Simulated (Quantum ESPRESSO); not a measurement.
# 1T-SnSSe, 1 layer: a series in biaxial strain, part 2 of 9

Wanted: a table for 1T-SnSSe, 1 layer against biaxial strain, and what can be fitted to it.

Quantum ESPRESSO 7.5; plane-wave DFT, PBE, GBRV ultrasoft pseudopotentials.

So far. Step 2 (Variable-cell relaxation of the reference):  The last row is no step: it is a fresh SCF in the final cell with a new plane-wave basis, +5 meV from the row before.

### 3. Relaxing the ions, -4 %

m0.relax.in

```
&control
  prefix = 'm0.relax'
  outdir = './out'
  pseudo_dir = './pseudo'
  nstep = 40
  forc_conv_thr = 0.0003
  calculation = 'relax'
  tstress = .true.
/
&system
  ibrav = 0
  nat = 3
  ntyp = 3
  ecutwfc = 50
  ecutrho = 250
  occupations = 'smearing'
  smearing = 'fd'
  degauss = 0.002
/
&electrons
  conv_thr = 1e-09
  mixing_beta = 0.4
  electron_maxstep = 120
  mixing_mode = 'plain'
/
&ions
/
ATOMIC_SPECIES
  Se  78.9710  se_pbe_v1.uspp.F.UPF
  Sn  118.7100  sn_pbe_v1.4.uspp.F.UPF
  S   32.0600  s_pbe_v1.4.uspp.F.UPF
CELL_PARAMETERS angstrom
  3.61141231776000 0.00000000000000 0.00000000000000
  -1.80570615840000 3.12757481088000 0.00000000000000
  0.00000000000000 0.00000000000000 17.04787102000000
ATOMIC_POSITIONS crystal
  Se  0.666666666700 0.333333333300 0.410376054200
  Sn  0.000000000000 0.000000000000 0.505617380500
  S   0.333333333300 0.666666666700 0.591603309700
K_POINTS automatic
  12 12 1 0 0 0
```

The run is started by

```bash
OMP_NUM_THREADS=1 mpirun -n 4 pw.x -nk 4 -in m0.relax.in > m0.relax.out
```

What it wrote:

```text
[banner, memory and clock lines left out]
Program PWSCF v.7.5 starts
[citation notice left out]

[...]
Message from routine setup:
[...]
bravais-lattice index     =            0
     lattice parameter (alat)  =       6.8246  a.u.
     unit-cell volume          =    1299.4259 (a.u.)^3
     number of atoms/cell      =            3
     number of atomic types    =            3
     number of electrons       =        26.00
     number of Kohn-Sham states=           17
     kinetic-energy cutoff     =      50.0000  Ry
     charge density cutoff     =     250.0000  Ry
     scf convergence threshold =      1.0E-09
     mixing beta               =       0.4000
     number of iterations used =            8  plain     mixing
     energy convergence thresh.=      1.0E-04
     force convergence thresh. =      3.0E-04
     Exchange-correlation=  SLA  PW   PBX  PBC
                           (   1   4   3   4   0   0   0)
     nstep                     =           40

[...]
PseudoPot. # 1 for Se read from file:
     ./pseudo/se_pbe_v1.uspp.F.UPF
     Pseudo is Ultrasoft + core correction, Zval =  6.0
     Generated by new atomic code, or converted to UPF format
     Using radial grid of  877 points,  6 beta functions with:
                l(1) =   0
                l(2) =   0
                l(3) =   1
                l(4) =   1
                l(5) =   2
                l(6) =   2
     Q(r) pseudized with  8 coefficients,  rinner =    1.300   1.300   1.300
                                                       1.300   1.300

     PseudoPot. # 2 for Sn read from file:
     ./pseudo/sn_pbe_v1.4.uspp.F.UPF
     Pseudo is Ultrasoft + core correction, Zval = 14.0
     Generated by new atomic code, or converted to UPF format
     Using radial grid of  891 points,  6 beta functions with:
                l(1) =   0
                l(2) =   0
                l(3) =   1
                l(4) =   1
                l(5) =   2
                l(6) =   2
     Q(r) pseudized with  8 coefficients,  rinner =    1.350   1.350   1.350
                                                       1.350   1.350

     PseudoPot. # 3 for S  read from file:
     ./pseudo/s_pbe_v1.4.uspp.F.UPF
     Pseudo is Ultrasoft + core correction, Zval =  6.0
     Generated by new atomic code, or converted to UPF format
     Using radial grid of  907 points,  6 beta functions with:
                l(1) =   0
                l(2) =   0
                l(3) =   1
                l(4) =   1
                l(5) =   2
                l(6) =   2
     Q(r) pseudized with  8 coefficients,  rinner =    1.300   1.300   1.300
                                                       1.300   1.300

     atomic species   valence    mass     pseudopotential
     Se                6.00    78.97100     Se( 1.00)
     Sn               14.00   118.71000     Sn( 1.00)
     S                 6.00    32.06000     S ( 1.00)

      6 Sym. Ops. (no inversion) found

[...]
number of k points=    19  Fermi-Dirac smearing, width (Ry)=  0.0020
[...]
Dense  grid:    86671 G-vectors     FFT dimensions: (  36,  36, 180)

     Smooth grid:    62161 G-vectors     FFT dimensions: (  32,  32, 150)

     Check: negative core charge=   -0.000001

     Initial potential from superposition of free atoms

     starting charge      24.9998, renormalised to      26.0000

     negative rho (up, down):  1.447E-04 0.000E+00
     Starting wfcs are   17 randomized atomic wfcs

     per-process dynamical memory:    70.9 Mb

     Self-consistent Calculation

     iteration #  1     ecut=    50.00 Ry     beta= 0.40
     Davidson diagonalization with overlap
     ethr =  1.00E-02,  avg # of iterations =  3.0

     negative rho (up, down):  6.920E-05 0.000E+00

     total energy              =    -226.92255092 Ry
     estimated scf accuracy    <       0.47958779 Ry

     iteration #  2     ecut=    50.00 Ry     beta= 0.40
[...]
negative rho (up, down):  1.157E-04 0.000E+00

[...]
total energy              =    -226.99266077 Ry
     estimated scf accuracy    <       0.07586345 Ry

     iteration #  3     ecut=    50.00 Ry     beta= 0.40
[...]
negative rho (up, down):  1.555E-04 0.000E+00

[...]
total energy              =    -227.00281304 Ry
     estimated scf accuracy    <       0.01935263 Ry

     iteration #  4     ecut=    50.00 Ry     beta= 0.40
[...]
negative rho (up, down):  1.794E-04 0.000E+00

[...]
total energy              =    -227.00571871 Ry
     estimated scf accuracy    <       0.01828680 Ry

     iteration #  5     ecut=    50.00 Ry     beta= 0.40
[...]
negative rho (up, down):  2.149E-04 0.000E+00

[...]
total energy              =    -227.00770948 Ry
     estimated scf accuracy    <       0.00116087 Ry

     iteration #  6     ecut=    50.00 Ry     beta= 0.40
[...]
negative rho (up, down):  2.239E-04 0.000E+00

[...]
total energy              =    -227.00782116 Ry
     estimated scf accuracy    <       0.00017897 Ry

[...]
iteration # 10     ecut=    50.00 Ry     beta= 0.40
[...]
negative rho (up, down):  2.321E-04 0.000E+00

[...]
total energy              =    -227.00788184 Ry
     estimated scf accuracy    <       0.00000011 Ry

     iteration # 11     ecut=    50.00 Ry     beta= 0.40
[...]
negative rho (up, down):  2.325E-04 0.000E+00

[...]
total energy              =    -227.00788194 Ry
     estimated scf accuracy    <       0.00000006 Ry

     iteration # 12     ecut=    50.00 Ry     beta= 0.40
[...]
negative rho (up, down):  2.328E-04 0.000E+00

[...]
total energy              =    -227.00788194 Ry
     estimated scf accuracy    <          7.5E-09 Ry

     iteration # 13     ecut=    50.00 Ry     beta= 0.40
[...]
negative rho (up, down):  2.332E-04 0.000E+00

[...]
End of self-consistent calculation

          k = 0.0000 0.0000 0.0000 (  7795 PWs)   bands (ev):

   -22.4960 -22.4960 -22.4369 -22.4122 -22.4122 -15.4451 -13.7587  -6.9984
    -2.7982  -2.0970  -2.0970  -1.0104  -1.0104   0.9985   2.4667   3.9358
     3.9358

          k = 0.0000 0.0962 0.0000 (  7815 PWs)   bands (ev):

   -22.5002 -22.4910 -22.4333 -22.4163 -22.4126 -15.3634 -13.6937  -6.9920
    -2.7691  -2.6305  -2.2590  -1.5454  -1.0460   1.3448   2.9272   3.6830
     4.1217

[...]
the Fermi energy is    -0.5959 ev

!    total energy              =    -227.00788195 Ry
     estimated scf accuracy    <          1.9E-10 Ry
     smearing contrib. (-TS)   =      -0.00000000 Ry
     internal energy E=F+TS    =    -227.00788194 Ry

     The total energy is F=E-TS. E is the sum of the following terms:
     one-electron contribution =    -708.88532195 Ry
     hartree contribution      =     361.91964452 Ry
     xc contribution           =     -81.32716314 Ry
     ewald contribution        =     201.28495863 Ry

     convergence has been achieved in  13 iterations

     negative rho (up, down):  2.332E-04 0.000E+00

     Forces acting on atoms (cartesian axes, Ry/au):

     atom    1 type  1   force =     0.00000000    0.00000000   -0.02268738
     atom    2 type  2   force =     0.00000000   -0.00000000    0.00036267
     atom    3 type  3   force =     0.00000000   -0.00000000    0.02232470

     Total force =     0.031831     Total SCF correction =     0.000032

     Computing stress (Cartesian axis) and pressure

     negative rho (up, down):  2.332E-04 0.000E+00
          total   stress  (Ry/bohr**3)                   (kbar)     P=       23.66
   0.00020197  -0.00000000   0.00000000           29.71       -0.00        0.00
  -0.00000000   0.00020197   0.00000000           -0.00       29.71        0.00
   0.00000000  -0.00000000   0.00007849            0.00       -0.00       11.55

     BFGS Geometry Optimization
     Energy error            =      1.0E-03 Ry
     Gradient error          =      2.3E-02 Ry/Bohr

     number of scf cycles    =   1
     number of bfgs steps    =   0

     energy             new  =    -227.0078819452 Ry

     new trust radius        =       0.0226873769 bohr
     new conv_thr            =       0.0000000010 Ry

ATOMIC_POSITIONS (crystal)
Se               0.6666666667        0.3333333333        0.4096718230
Sn              -0.0000000000       -0.0000000000        0.5056286381
S                0.3333333333        0.6666666667        0.5922962833

[...]
NEW-OLD atomic charge density approx. for the potential

     Check: negative core charge=   -0.000001

     negative rho (up, down):  2.331E-04 0.000E+00

     per-process dynamical memory:    77.3 Mb

[...]
!    total energy              =    -227.00876813 Ry
[...]
Total force =     0.023879     Total SCF correction =     0.000005
[...]
number of bfgs steps    =   1
[...]
energy             new  =    -227.0087681267 Ry
[...]
new trust radius        =       0.0249561146 bohr
[...]
!    total energy              =    -227.00945754 Ry
[...]
Total force =     0.015262     Total SCF correction =     0.000004
[...]
number of bfgs steps    =   2
[...]
energy             new  =    -227.0094575415 Ry
[...]
new trust radius        =       0.0374341719 bohr
[...]
!    total energy              =    -227.00993069 Ry
[...]
Total force =     0.002720     Total SCF correction =     0.000026
[...]
number of bfgs steps    =   3
[...]
energy             new  =    -227.0099306880 Ry
[...]
new trust radius        =       0.0081316566 bohr
[...]
Self-consistent Calculation

     iteration #  1     ecut=    50.00 Ry     beta= 0.40
     Davidson diagonalization with overlap
     ethr =  1.00E-06,  avg # of iterations =  3.5

     Threshold (ethr) on eigenvalues was too large:
     Diagonalizing with lowered threshold

     Davidson diagonalization with overlap
     ethr =  1.16E-08,  avg # of iterations =  6.4

     negative rho (up, down):  2.329E-04 0.000E+00

     total energy              =    -227.00994630 Ry
     estimated scf accuracy    <       0.00000295 Ry

[...]
iteration #  8     ecut=    50.00 Ry     beta= 0.40
[...]
negative rho (up, down):  2.333E-04 0.000E+00

[...]
End of self-consistent calculation

          k = 0.0000 0.0000 0.0000 (  7795 PWs)   bands (ev):

   -22.4553 -22.4553 -22.3952 -22.3717 -22.3717 -15.2278 -13.6917  -7.1181
    -2.8899  -1.9402  -1.9402  -0.8735  -0.8735   0.9309   2.5859   4.0232
     4.0232

          k = 0.0000 0.0962 0.0000 (  7815 PWs)   bands (ev):

   -22.4587 -22.4502 -22.3918 -22.3761 -22.3725 -15.1474 -13.6280  -7.1053
    -2.8481  -2.4727  -2.0895  -1.4190  -0.9218   1.2653   3.0329   3.7280
     4.1904

[...]
the Fermi energy is    -0.5630 ev

!    total energy              =    -227.00994659 Ry
     estimated scf accuracy    <          8.9E-12 Ry
     smearing contrib. (-TS)   =      -0.00000002 Ry
     internal energy E=F+TS    =    -227.00994657 Ry

     The total energy is F=E-TS. E is the sum of the following terms:
     one-electron contribution =    -699.59337555 Ry
     hartree contribution      =     357.30716908 Ry
     xc contribution           =     -81.27125454 Ry
     ewald contribution        =     196.54751444 Ry

     convergence has been achieved in   8 iterations

     negative rho (up, down):  2.333E-04 0.000E+00

     Forces acting on atoms (cartesian axes, Ry/au):

     atom    1 type  1   force =     0.00000000   -0.00000000   -0.00004370
     atom    2 type  2   force =     0.00000000    0.00000000    0.00000476
     atom    3 type  3   force =     0.00000000    0.00000000    0.00003894

     Total force =     0.000059     Total SCF correction =     0.000007
     SCF correction compared to forces is large: reduce conv_thr to get better values

     Computing stress (Cartesian axis) and pressure

     negative rho (up, down):  2.333E-04 0.000E+00
          total   stress  (Ry/bohr**3)                   (kbar)     P=       14.69
   0.00016103  -0.00000000   0.00000000           23.69       -0.00        0.00
  -0.00000000   0.00016103   0.00000000           -0.00       23.69        0.00
   0.00000000   0.00000000  -0.00002242            0.00        0.00       -3.30

     Energy error            =      1.6E-05 Ry
     Gradient error          =      4.4E-05 Ry/Bohr

     bfgs converged in   5 scf cycles and   4 bfgs steps
     (criteria: energy <  1.0E-04 Ry, force <  3.0E-04 Ry/Bohr)

     End of BFGS Geometry Optimization

     Final energy             =    -227.0099465926 Ry

     File ./out/m0.relax.bfgs deleted, as requested
Begin final coordinates

ATOMIC_POSITIONS (crystal)
Se               0.6666666667        0.3333333333        0.4074885944
Sn              -0.0000000000       -0.0000000000        0.5056245068
S                0.3333333333        0.6666666667        0.5944836432
End final coordinates

[...]
```

The job ended after 2.6 min (4 MPI ranks of Arm Neoverse N1, shared host; peak memory 0.66 GiB).

Relaxation path:

```csv
step,energy less that of the first step (eV),largest force (eV/Å)
1,0.0000,0.5833
2,-0.0121,0.4346
3,-0.0214,0.2783
4,-0.0279,0.0499
5,-0.0281,0.0011
```

The atoms that moved most (Å):

```csv
atom,dx,dy,dz,length
Se1,0.000,0.000,-0.049,0.049
S3,0.000,0.000,0.049,0.049
```

The relaxed structure:

```
Se Sn S
1.0
     3.61141    0.00000    0.00000
    -1.80571    3.12757    0.00000
     0.00000    0.00000   17.04787
Se Sn S
1 1 1
Direct
  0.66667 0.33333 0.40749
  0.00000 0.00000 0.50562
  0.33333 0.66667 0.59448
```

The relaxation lowers the energy by 9 meV an atom.

Read from the output:

- free energy: -3088.6277 eV
- Fermi energy: -0.563 eV

(Continued in part 3 of 9.)

[Logs are printed without paths, hosts, clocks, repeated set-up lines and the standing remarks that a program may print on its own settings, such as how far it seeks lower states.]

[Hosts, paths, dates, database ids (printed as entryN), source tags and the programs' standing remarks are cut or masked in the printed files.]

[Maps of the electrostatic potential energy from the unnamed code leave out the sawtooth potential of an applied field or a dipole correction, so their vacuum need not be flat; planar profiles and work functions include it.]
